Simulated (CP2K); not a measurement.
Consider 2-formylthiophene at its PBE geometry (Å).

```xyz
11

O     2.8681    1.0472    0.5569
C     2.1510    0.1655    0.0840
C     0.6965    0.1702    0.0988
C    -0.1520   -0.7927   -0.4341
C    -1.5183   -0.4762   -0.2579
C    -1.6878    0.7253    0.4060
S    -0.2011    1.4676    0.8165
H     2.5954   -0.7323   -0.4118
H     0.2179   -1.6883   -0.9308
H    -2.3455   -1.0934   -0.6008
H    -2.6243    1.2072    0.6731
```

Method: CP2K XAS_TDP, all-electron GAPW, PBEh(45%), aug-cc-pVDZ, TDA, no relativity.

Q: Where do the C K-edge lines lie, and how strong are they?

Leading lines: C2 281.65 eV, C3 281.63 eV, C4 281.02 eV, C5 281.79 eV and C6 281.43 eV. The leading line of an atom is its first one with 35 % of the strongest within 2.5 eV of its lowest line over the strength cut. 

The first six lines of each atom computed with a strength over 0.0015:

```
                     atom  energy (eV)  states  strength, one atom
C2 (bonded to C, O and H)       281.65       1              0.0605
                                286.40       1              0.0096
                                286.65       1              0.0155
                                287.96       1              0.0033
                                288.45       1              0.0040
                                288.54       1              0.0061
 C3 (bonded to 2 C and S)       281.63       1              0.0283
                                284.34       2              0.0638
                                286.84       1              0.0021
                                286.95       1              0.0018
                                287.23       2              0.0020
                                287.73       1              0.0058
 C4 (bonded to 2 C and H)       281.02       1              0.0465
                                284.34       1              0.0093
                                284.81       1              0.0114
                                285.72       1              0.0040
                                285.84       1              0.0015
                                286.10       1              0.0020
 C5 (bonded to 2 C and H)       281.79       1              0.0340
                                282.90       1              0.0216
                                284.55       1              0.0111
                                285.34       1              0.0055
                                285.87       1              0.0047
                                285.95       1              0.0017
C6 (bonded to C, S and H)       281.43       1              0.0503
                                284.91       1              0.0286
                                285.21       1              0.0043
                                285.37       1              0.0182
                                286.34       1              0.0028
                                286.41       1              0.0045
```

Lines are vertical, at one geometry, with no vibrational structure. Without a correction of the core level, line positions, and the gaps between valence and Rydberg lines, follow the share of exact exchange. At this level such K lines come out 3 to 6 eV under measured ones. These values hold no scalar relativity, about 0.1 eV for C 1s. Rydberg lines, and the discretised continuum above threshold, depend on the basis and the box.

Cost of the run (CP2K, core-level spectrum, PBEh(45%), all-electron, C5H4OS, 11 atoms, basis aug-cc-pVDZ): 2.1 min of wall time on 2 threads of Arm Neoverse V1, shared host.

[Banner, clock and machine lines of the logs are left out without a mark of their own.]

[Logs are printed without paths, hosts, clocks, repeated set-up lines and the standing remarks that a program may print on its own settings, such as how far it seeks lower states.]

[Hosts, paths, dates, database ids (printed as entryN), source tags and the programs' standing remarks are cut or masked in the printed files.]
